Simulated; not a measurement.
# Calculated records

```
! title: 5-layer 2H-MoSSe (2H stacking) in a perpendicular field
! method: plane-wave DFT, PBE-D3(BJ), built-in PAW (and 1 further level or step)
! program: unnamed code
! settings of one run: cutoff 420 eV, 18×18×1 k-mesh, Fermi-Dirac occupations, smearing width 0.02585 eV, 5 layers, stack 5-layer 2H-MoSSe (2H stacking), PAW set soft 2
! cost: 6 runs, 37 min in all on 4 threads of Arm Neoverse V1, shared host (the runs of this entry)
! notes: The program’s warnings: xc potential rough in thin density. There is no gap over 0.03 eV, with or without the field. The main runs have no spin polarisation; a magnetic state could lie lower and would change these results. Spin-orbit coupling is left out, which matters for the bands of elements this heavy.
! gap without field: none
! work function, upper face: 5.80 eV
! step between the vacuum levels: 2.15 eV
! equivalent conductor thickness, atoms held: 30.0 Å
CELL_PARAMETERS angstrom
3.21311 0.00000 0.00000
-1.60656 2.78264 0.00000
0.00000 0.00000 46.04109
ATOMIC_POSITIONS crystal
Se 0.33333 0.66667 0.19548
Mo 0.00000 0.00000 0.23266
S 0.33333 0.66667 0.26594
Se 0.00000 0.00000 0.33031
Mo 0.33333 0.66667 0.36746
S 0.00000 0.00000 0.40070
Se 0.33333 0.66667 0.46501
Mo 0.00000 0.00000 0.50214
S 0.33333 0.66667 0.53539
Se 0.00000 0.00000 0.59968
Mo 0.33333 0.66667 0.63682
S 0.00000 0.00000 0.67004
Se 0.33333 0.66667 0.73410
Mo 0.00000 0.00000 0.77122
S 0.33333 0.66667 0.80452
```

[Logs are printed without paths, hosts, clocks, repeated set-up lines and the standing remarks that a program may print on its own settings, such as how far it seeks lower states.]

[Hosts, paths, dates, database ids (printed as entryN), source tags and the programs' standing remarks are cut or masked in the printed files.]

[Maps of the electrostatic potential energy from the program leave out the sawtooth potential of an applied field or a dipole correction, so their vacuum need not be flat; planar profiles and work functions include it.]
